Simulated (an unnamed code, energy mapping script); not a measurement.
## MnN in the zinc-blende structure: exchange couplings from total energies

Wanted: the magnetic order of MnN in the zinc-blende structure, its couplings and an estimate of its ordering temperature, by PBE+U (4 eV).

Program: the unnamed code. Level of theory: PBE with U = 4 eV on Mn d, ortho-atomic projectors; plane waves, U on orthogonalised atomic orbitals unless named otherwise, collinear spin, no spin–orbit coupling. Results are calculated unless marked as measured.

### Step 1. The starting structure

Symmetry: F-43m, No. 216, cubic system. The conventional cell has a = 4.699 Å, b = 4.699 Å, c = 4.699 Å, α = 90.00°, β = 90.00°, γ = 90.00°. Nearest to Mn lie 4 N at 2.03 Å. Nearest to N lie 4 Mn at 2.03 Å. zincblende prototype, lattice guessed from radii. Farther neighbours and most contacts between anions are not listed.

This cell was built for the study (zincblende prototype, lattice guessed from radii), not taken from an experiment; the compound need not form in this structure.

The cell was relaxed beforehand in the unnamed code under PBE with U = 4 eV on Mn d, ortho-atomic projectors, from parallel moments.

A Hubbard U penalises fractional filling of the shell. It raises the cost of virtual hops to the neighbours, so couplings that rest on such hops usually weaken.

### Step 2. Parallel start in cell A (4 atoms)

The parallel order is the zero of energy for this cell and mesh.

Input file input.yaml:

```yaml
crystal:
  lattice:
    - [0.0, -2.349605873, -2.349605873]
    - [0.0, 2.349605873, -2.349605873]
    - [4.699211746, 0.0, 0.0]
  atoms:
    - { symbol: Mn, position: [0.5, 0.5, 0.5], spin: 4.5 }
    - { symbol: Mn, position: [0.0, 0.0, 0.0], spin: 4.5 }
    - { symbol: "N", position: [0.0, 0.5, 0.75] }
    - { symbol: "N", position: [0.5, 0.0, 0.25] }
magnetization:
  spin_polarized: true
kpoints:
  mp_grid: { grid: [11, 11, 8] }
hamiltonian:
  xc: pbe
  hubbard:
    sites: [{ species: Mn, l: d, u_eff: 4.0 }]
    projectors: ortho-atomic
scf:
  occupations: { method: fermi_dirac, width: 0.05 }
  max_iter: 4
output:
  eigenvalues: true
```

Launch:

```
$ dft run input.yaml --threads 4 --pin off --max-ram 8192MiB --backend cpu --events-out ev --progress --plain --runs-dir out
```

Numbers of over 12 decimals in the logs are rounded to 6 here.

The log of the run:

```text
Engine: dft, aarch64-unknown-linux-gnu
Pseudopotentials: kind: paw
Pseudopotential: Mn, paw, valence charge 15, recommended cutoff 420 eV (normal), Mn.paw
Pseudopotential: N, paw, valence charge 5, recommended cutoff 420 eV (normal), N.paw
Functional definition: PBE
  parameter kappa = 0.804
  parameter beta = 0.066725
  exchange = pbe_x(kappa = kappa, mu = beta*pi^2/3)
  correlation = pbe_c(beta = beta)
Crystal: 4 atoms, lattice volume = 51.885 Å³
Basis set: ecut = 420 eV, 1023 PW (Γ)
Bands: 30, of which v1, the nominal top of the filled ones, is band 20 counted from 1 (19 counted from 0)
Symmetry: 16 space group operations
Space group: F-43m (ITA 216), of the structure as read, at distance tolerance 3.7e-5 Å
Magnetic group: BNS 216.74 (UNI 1576), of the structure as read, at distance tolerance 3.7e-5 Å
k-points: 105 of 968 (time reversal used)
Non-local potential: Mn, projectors of the file, l = 0: 3, l = 1: 2, l = 2: 3, l = 3: 1
Non-local potential: N, projectors of the file, l = 0: 2, l = 1: 2, l = 2: 1
PAW form: soft (Blöchl's): semilocal exchange-correlation on the pseudo side does not see the compensation charge
PAW one-centre angular grid: Mn, 590 points (default); XC on 64 Gauss nodes
PAW one-centre angular grid: N, 110 points (default); XC on 64 Gauss nodes
Initial density: superposition of atomic densities (chi_scale 0.1, normalization cell, long waves kept (reshape's long-wave potential 0.00 eV rms))
Starting moments: Σ|m| = 9 μB on 2 of 4 sites
Initial wavefunctions: pseudopotential atomic-orbital guess
Functional: x = pbe(κ = 0.804, μ = 0.219515), c = pbe(β = 0.066725)
SCF iter   1: F=—  HF=-8561.549962 eV  |F-HF|=—  |Δ(HF+E_count)|=         —  Δρ=5.13e-2 (↑3.84e-2 ↓5.13e-2)  dr2=2.45e0  dr2_m=3.80e-1  M=8.000 μB ∫|m|=9.252 μB  β_m=1.00  ethr=3.10e-3  ⟨swp⟩=4.7  Hψ=21030  notcnv=0
preconditioner: auto → Kerker (q_TF=auto, 2.613 Å⁻¹)  [metal: Δε(μ)=0.024 eV  Ē_g=10.798 eV  σ=0.050 eV  W_gap=0.12  n_scr=14 (ndim 8)  ℏωp=25.3 eV  f_vac=0.000  D(μ)=1.78/eV (n_scr^D=14)]
spin=Collinear: Kerker preconditioning applied to the charge; magnetization (m = ρ↑ − ρ↓) channel mixes plain (no charge-response kernel on spin).
SCF iter   2: F=—  HF=-8562.033286 eV  |F-HF|=—  |Δ(HF+E_count)|=   4.83e-1  Δρ=2.23e-2 (↑2.23e-2 ↓2.09e-2)  dr2=1.05e0  dr2_m=2.03e-2  M=8.000 μB ∫|m|=9.479 μB  β_m=1.00  ethr=3.10e-3  ⟨swp⟩=5.1  Hψ=44755  notcnv=0
SCF iter   3: F=—  HF=-8561.933654 eV  |F-HF|=—  |Δ(HF+E_count)|=   9.96e-2  Δρ=1.22e-2 (↑1.22e-2 ↓9.98e-3)  dr2=2.23e-1  dr2_m=8.67e-3  M=8.000 μB ∫|m|=9.508 μB  β_m=0.30  ethr=2.62e-3  ⟨swp⟩=4.8  Hψ=43822  notcnv=0
SCF iter   4: F=—  HF=-8561.972104 eV  |F-HF|=—  |Δ(HF+E_count)|=   3.84e-2  Δρ=8.02e-3 (↑8.02e-3 ↓5.22e-3)  dr2=4.31e-2  dr2_m=6.35e-3  M=8.000 μB ∫|m|=9.509 μB  β_m=0.30  ethr=5.56e-4  ⟨swp⟩=4.2  Hψ=38498  notcnv=0
Occupation matrices written to <dir>
Error: did not converge after 4 iterations: onsite_residual = 1.73e-1 (threshold 1.00e-7), under the density mixer `msr1`, which `scf.mixing.algorithm: auto` chose by the deck's other keys (type `scf.mixing.algorithm: msr1` to keep it); raise `scf.max_iter`, which need not help a stalled SCF, or adjust the mixing (`scf.mixing`) or, under a smearing, its width (`scf.occupations.width`, in either direction: another width is another result); this SCF holds its density and magnetisation to the symmetry operations that it keeps, and cannot end on a state that breaks one of them: if the state sought breaks one, re-run with `crystal.symmetry.detect: [rest of the remark cut]
```

It took 10 s on 4 threads of Arm Neoverse V1, shared host; peak memory 0.53 GiB.

The column dr2 measures how far the density is from self-consistency, as an energy; F and HF (Harris–Foulkes) agree once it is small.

The run stopped without converging, so none of its numbers is a property of the system.

The program's message: “Error: did not converge after 4 iterations: onsite_residual = 1.73e-1 (threshold 1.00e-7), under the density mixer `msr1`, which `scf.mixing.algorithm: auto` chose by the deck's other keys (type `scf. …”

The fault put into the input: too few SCF iterations.

### Step 3. Run 2 (parallel; cell B, 4 atoms)

The parallel order again, as the reference for this cell.

input.yaml, the sections that differ from step 2:

```yaml
crystal:
  lattice:
    - [0.0, -2.349605873, -2.349605873]
    - [-2.349605873, 0.0, -2.349605873]
    - [2.349605873, 2.349605873, -4.699211746]
  atoms:
    - { symbol: Mn, position: [0.5, 0.5, 0.5], spin: 4.5 }
    - { symbol: Mn, position: [0.0, 0.0, 0.0], spin: 4.5 }
    - { symbol: "N", position: [0.125, 0.125, 0.625] }
    - { symbol: "N", position: [0.625, 0.625, 0.125] }
kpoints:
  mp_grid: { grid: [13, 13, 13] }
# magnetization, hamiltonian, scf, output: as in step 2
```

The log of the run:

```text
[... 9 set-up lines as in the run before ...]
Crystal: 4 atoms, lattice volume = 51.885 Å³
Basis set: ecut = 420 eV, 1033 PW (Γ)
Bands: 30, of which v1, the nominal top of the filled ones, is band 20 counted from 1 (19 counted from 0)
Symmetry: 12 space group operations
[... 1 set-up line as in the run before ...]
Magnetic group: BNS 216.74 (UNI 1576), of the structure as read, at distance tolerance 3.7e-5 Å
k-points: 231 of 2197 (time reversal used)
[... 6 set-up lines as in the run before ...]
Starting moments: Σ|m| = 9 μB on 2 of 4 sites
[... 2 set-up lines as in the run before ...]
SCF iter   1: F=—  HF=-8561.550188 eV  |F-HF|=—  |Δ(HF+E_count)|=         —  Δρ=5.13e-2 (↑3.83e-2 ↓5.13e-2)  dr2=2.45e0  dr2_m=3.80e-1  M=8.000 μB ∫|m|=9.251 μB  β_m=1.00  ethr=3.10e-3  ⟨swp⟩=5.0  Hψ=46913  notcnv=0
preconditioner: auto → Kerker (q_TF=auto, 2.613 Å⁻¹)  [metal: Δε(μ)=0.005 eV  Ē_g=10.804 eV  σ=0.050 eV  W_gap=0.02  n_scr=16 (ndim 8)  ℏωp=25.3 eV  f_vac=0.000  D(μ)=1.70/eV (n_scr^D=16)]
spin=Collinear: Kerker preconditioning applied to the charge; magnetization (m = ρ↑ − ρ↓) channel mixes plain (no charge-response kernel on spin).
SCF iter   2: F=—  HF=-8562.034170 eV  |F-HF|=—  |Δ(HF+E_count)|=   4.84e-1  Δρ=2.23e-2 (↑2.23e-2 ↓2.09e-2)  dr2=1.05e0  dr2_m=2.03e-2  M=8.000 μB ∫|m|=9.478 μB  β_m=1.00  ethr=3.10e-3  ⟨swp⟩=5.1  Hψ=99258  notcnv=0
SCF iter   3: F=—  HF=-8561.934270 eV  |F-HF|=—  |Δ(HF+E_count)|=   9.99e-2  Δρ=1.22e-2 (↑1.22e-2 ↓9.97e-3)  dr2=2.22e-1  dr2_m=8.68e-3  M=8.000 μB ∫|m|=9.507 μB  β_m=0.30  ethr=2.62e-3  ⟨swp⟩=4.9  Hψ=97617  notcnv=0
SCF iter   4: F=—  HF=-8561.972730 eV  |F-HF|=—  |Δ(HF+E_count)|=   3.85e-2  Δρ=8.01e-3 (↑8.01e-3 ↓5.22e-3)  dr2=4.30e-2  dr2_m=6.35e-3  M=8.000 μB ∫|m|=9.508 μB  β_m=0.30  ethr=5.55e-4  ⟨swp⟩=4.2  Hψ=84506  notcnv=0
Occupation matrices written to <dir>
Error: did not converge after 4 iterations: onsite_residual = 1.73e-1 (threshold 1.00e-7), under the density mixer `msr1`, which `scf.mixing.algorithm: auto` chose by the deck's other keys (type `scf.mixing.algorithm: msr1` to keep it); raise `scf.max_iter`, which need not help a stalled SCF, or adjust the mixing (`scf.mixing`) or, under a smearing, its width (`scf.occupations.width`, in either direction: another width is another result); this SCF holds its density and magnetisation to the symmetry operations that it keeps, and cannot end on a state that breaks one of them: if the state sought breaks one, re-run with `crystal.symmetry.detect: [rest of the remark cut]
```

Elapsed: 22 s, on 4 threads; peak memory 0.86 GiB.

The run stopped without converging, so none of its numbers is a property of the system.

The program's message: “Error: did not converge after 4 iterations: onsite_residual = 1.73e-1 (threshold 1.00e-7), under the density mixer `msr1`, which `scf.mixing.algorithm: auto` chose by the deck's other keys (type `scf. …”

The fault put into the input: too few SCF iterations.

### Step 4. Order 3: parallel, cell C of 6 atoms

A new cell needs its own zero of energy.

input.yaml, the sections that differ from step 3:

```yaml
crystal:
  lattice:
    - [0.0, 2.349605873, 2.349605873]
    - [0.0, 2.349605873, -2.349605873]
    - [-7.048817619, -2.349605873, 0.0]
  atoms:
    - { symbol: Mn, position: [0.0, 0.0, 0.0], spin: 4.5 }
    - { symbol: Mn, position: [0.333333333, 0.333333333, 0.666666667], spin: 4.5 }
    - { symbol: Mn, position: [0.666666667, 0.666666667, 0.333333333], spin: 4.5 }
    - { symbol: "N", position: [0.416666667, 0.916666667, 0.833333333] }
    - { symbol: "N", position: [0.75, 0.25, 0.5] }
    - { symbol: "N", position: [0.083333333, 0.583333333, 0.166666667] }
kpoints:
  mp_grid: { grid: [11, 11, 11] }
# magnetization, hamiltonian, scf, output: as in step 3
```

The log of the run:

```text
[... 9 set-up lines as in the run before ...]
Crystal: 6 atoms, lattice volume = 77.828 Å³
Basis set: ecut = 420 eV, 1531 PW (Γ)
[...]
Occupation matrices written to <dir>
Error: did not converge after 4 iterations: onsite_residual = 2.59e-1 (threshold 1.00e-7), under the density mixer `msr1`, which `scf.mixing.algorithm: auto` chose by the deck's other keys (type `scf.mixing.algorithm: msr1` to keep it); raise `scf.max_iter`, which need not help a stalled SCF, or adjust the mixing (`scf.mixing`) or, under a smearing, its width (`scf.occupations.width`, in either direction: another width is another result); this SCF holds its density and magnetisation to the symmetry operations that it keeps, and cannot end on a state that breaks one of them: if the state sought breaks one, re-run with `crystal.symmetry.detect: [rest of the remark cut]
```

The job ended after 29 s (4 threads; peak memory 0.84 GiB).

The run stopped without converging, so none of its numbers is a property of the system.

The program's message: “Error: did not converge after 4 iterations: onsite_residual = 2.59e-1 (threshold 1.00e-7), under the density mixer `msr1`, which `scf.mixing.algorithm: auto` chose by the deck's other keys (type `scf. …”

The fault put into the input: too few SCF iterations.

### Step 5. Parallel start in cell D (6 atoms)

The parallel order again, as the reference for this cell.

input.yaml, the sections that differ from step 4:

```yaml
crystal:
  lattice:
    - [0.0, -2.349605873, -2.349605873]
    - [-4.699211746, 0.0, 0.0]
    - [2.349605873, 4.699211746, -2.349605873]
  atoms:
    - { symbol: Mn, position: [0.666666667, 0.666666667, 0.333333333], spin: 4.5 }
    - { symbol: Mn, position: [0.333333333, 0.333333333, 0.666666667], spin: 4.5 }
    - { symbol: Mn, position: [0.0, 0.0, 0.0], spin: 4.5 }
    - { symbol: "N", position: [0.166666667, 0.416666667, 0.333333333] }
    - { symbol: "N", position: [0.833333333, 0.083333333, 0.666666667] }
    - { symbol: "N", position: [0.5, 0.75, 0.0] }
# magnetization, kpoints, hamiltonian, scf, output: as in step 4
```

The log of the run:

```text
[... 9 set-up lines as in the run before ...]
Crystal: 6 atoms, lattice volume = 77.828 Å³
Basis set: ecut = 420 eV, 1543 PW (Γ)
[...]
Occupation matrices written to <dir>
Error: did not converge after 4 iterations: onsite_residual = 2.59e-1 (threshold 1.00e-7), under the density mixer `msr1`, which `scf.mixing.algorithm: auto` chose by the deck's other keys (type `scf.mixing.algorithm: msr1` to keep it); raise `scf.max_iter`, which need not help a stalled SCF, or adjust the mixing (`scf.mixing`) or, under a smearing, its width (`scf.occupations.width`, in either direction: another width is another result); this SCF holds its density and magnetisation to the symmetry operations that it keeps, and cannot end on a state that breaks one of them: if the state sought breaks one, re-run with `crystal.symmetry.detect: [rest of the remark cut]
```

Run time: 48 s. Hardware: 4 threads; peak memory 1.3 GiB.

The run stopped without converging, so none of its numbers is a property of the system.

The program's message: “Error: did not converge after 4 iterations: onsite_residual = 2.59e-1 (threshold 1.00e-7), under the density mixer `msr1`, which `scf.mixing.algorithm: auto` chose by the deck's other keys (type `scf. …”

The fault put into the input: too few SCF iterations.

### Step 6. Parallel start in cell E (6 atoms)

A new cell needs its own zero of energy.

input.yaml, the sections that differ from step 5:

```yaml
crystal:
  lattice:
    - [0.0, 2.349605873, 2.349605873]
    - [-2.349605873, 0.0, -2.349605873]
    - [-4.699211746, -4.699211746, 4.699211746]
  atoms:
    - { symbol: Mn, position: [0.0, 0.0, 0.0], spin: 4.5 }
    - { symbol: Mn, position: [0.333333333, 0.666666667, 0.666666667], spin: 4.5 }
    - { symbol: Mn, position: [0.666666667, 0.333333333, 0.333333333], spin: 4.5 }
    - { symbol: "N", position: [0.333333333, 0.666666667, 0.916666667] }
    - { symbol: "N", position: [0.666666667, 0.333333333, 0.583333333] }
    - { symbol: "N", position: [0.0, 0.0, 0.25] }
kpoints:
  mp_grid: { grid: [12, 12, 5] }
# magnetization, hamiltonian, scf, output: as in step 5
```

The log of the run:

```text
[... 9 set-up lines as in the run before ...]
Crystal: 6 atoms, lattice volume = 77.828 Å³
Basis set: ecut = 420 eV, 1539 PW (Γ)
[...]
Occupation matrices written to <dir>
Error: did not converge after 4 iterations: onsite_residual = 2.59e-1 (threshold 1.00e-7), under the density mixer `msr1`, which `scf.mixing.algorithm: auto` chose by the deck's other keys (type `scf.mixing.algorithm: msr1` to keep it); raise `scf.max_iter`, which need not help a stalled SCF, or adjust the mixing (`scf.mixing`) or, under a smearing, its width (`scf.occupations.width`, in either direction: another width is another result); this SCF holds its density and magnetisation to the symmetry operations that it keeps, and cannot end on a state that breaks one of them: if the state sought breaks one, re-run with `crystal.symmetry.detect: [rest of the remark cut]
```

Wall time 16 s (4 threads); peak memory 0.63 GiB.

No converged result was reached; the numbers in the log don't describe the system.

The program's message: “Error: did not converge after 4 iterations: onsite_residual = 2.59e-1 (threshold 1.00e-7), under the density mixer `msr1`, which `scf.mixing.algorithm: auto` chose by the deck's other keys (type `scf. …”

The fault put into the input: too few SCF iterations.

### Step 7. The fit

Each energy difference is a sum of couplings weighted by the pairs that the order reverses. A few near shells are fitted to the differences by least squares. Energies are those extrapolated to zero occupation width, not the free energies F.

No pair of orders in one cell converged with its signs kept, so no coupling can be fitted.

### Step 8. What came out

| Item | Value |
| --- | --- |
| couplings | not obtained |

What this shows: The runs did not converge or finish, so there are no energies to compare. The fault in the inputs: too few SCF iterations.

[Logs and program files are shortened in this print: banners, set-up blocks, solver, clock and traceback lines can be left out without a mark of their own.]

[Logs are printed without paths, hosts, clocks, repeated set-up lines and the standing remarks that a program may print on its own settings, such as how far it seeks lower states.]

[Hosts, paths, dates, database ids (printed as entryN), source tags and the programs' standing remarks are cut or masked in the printed files.]

[Where a cell is said to come from a database of computed structures, the database is the Materials Project.]
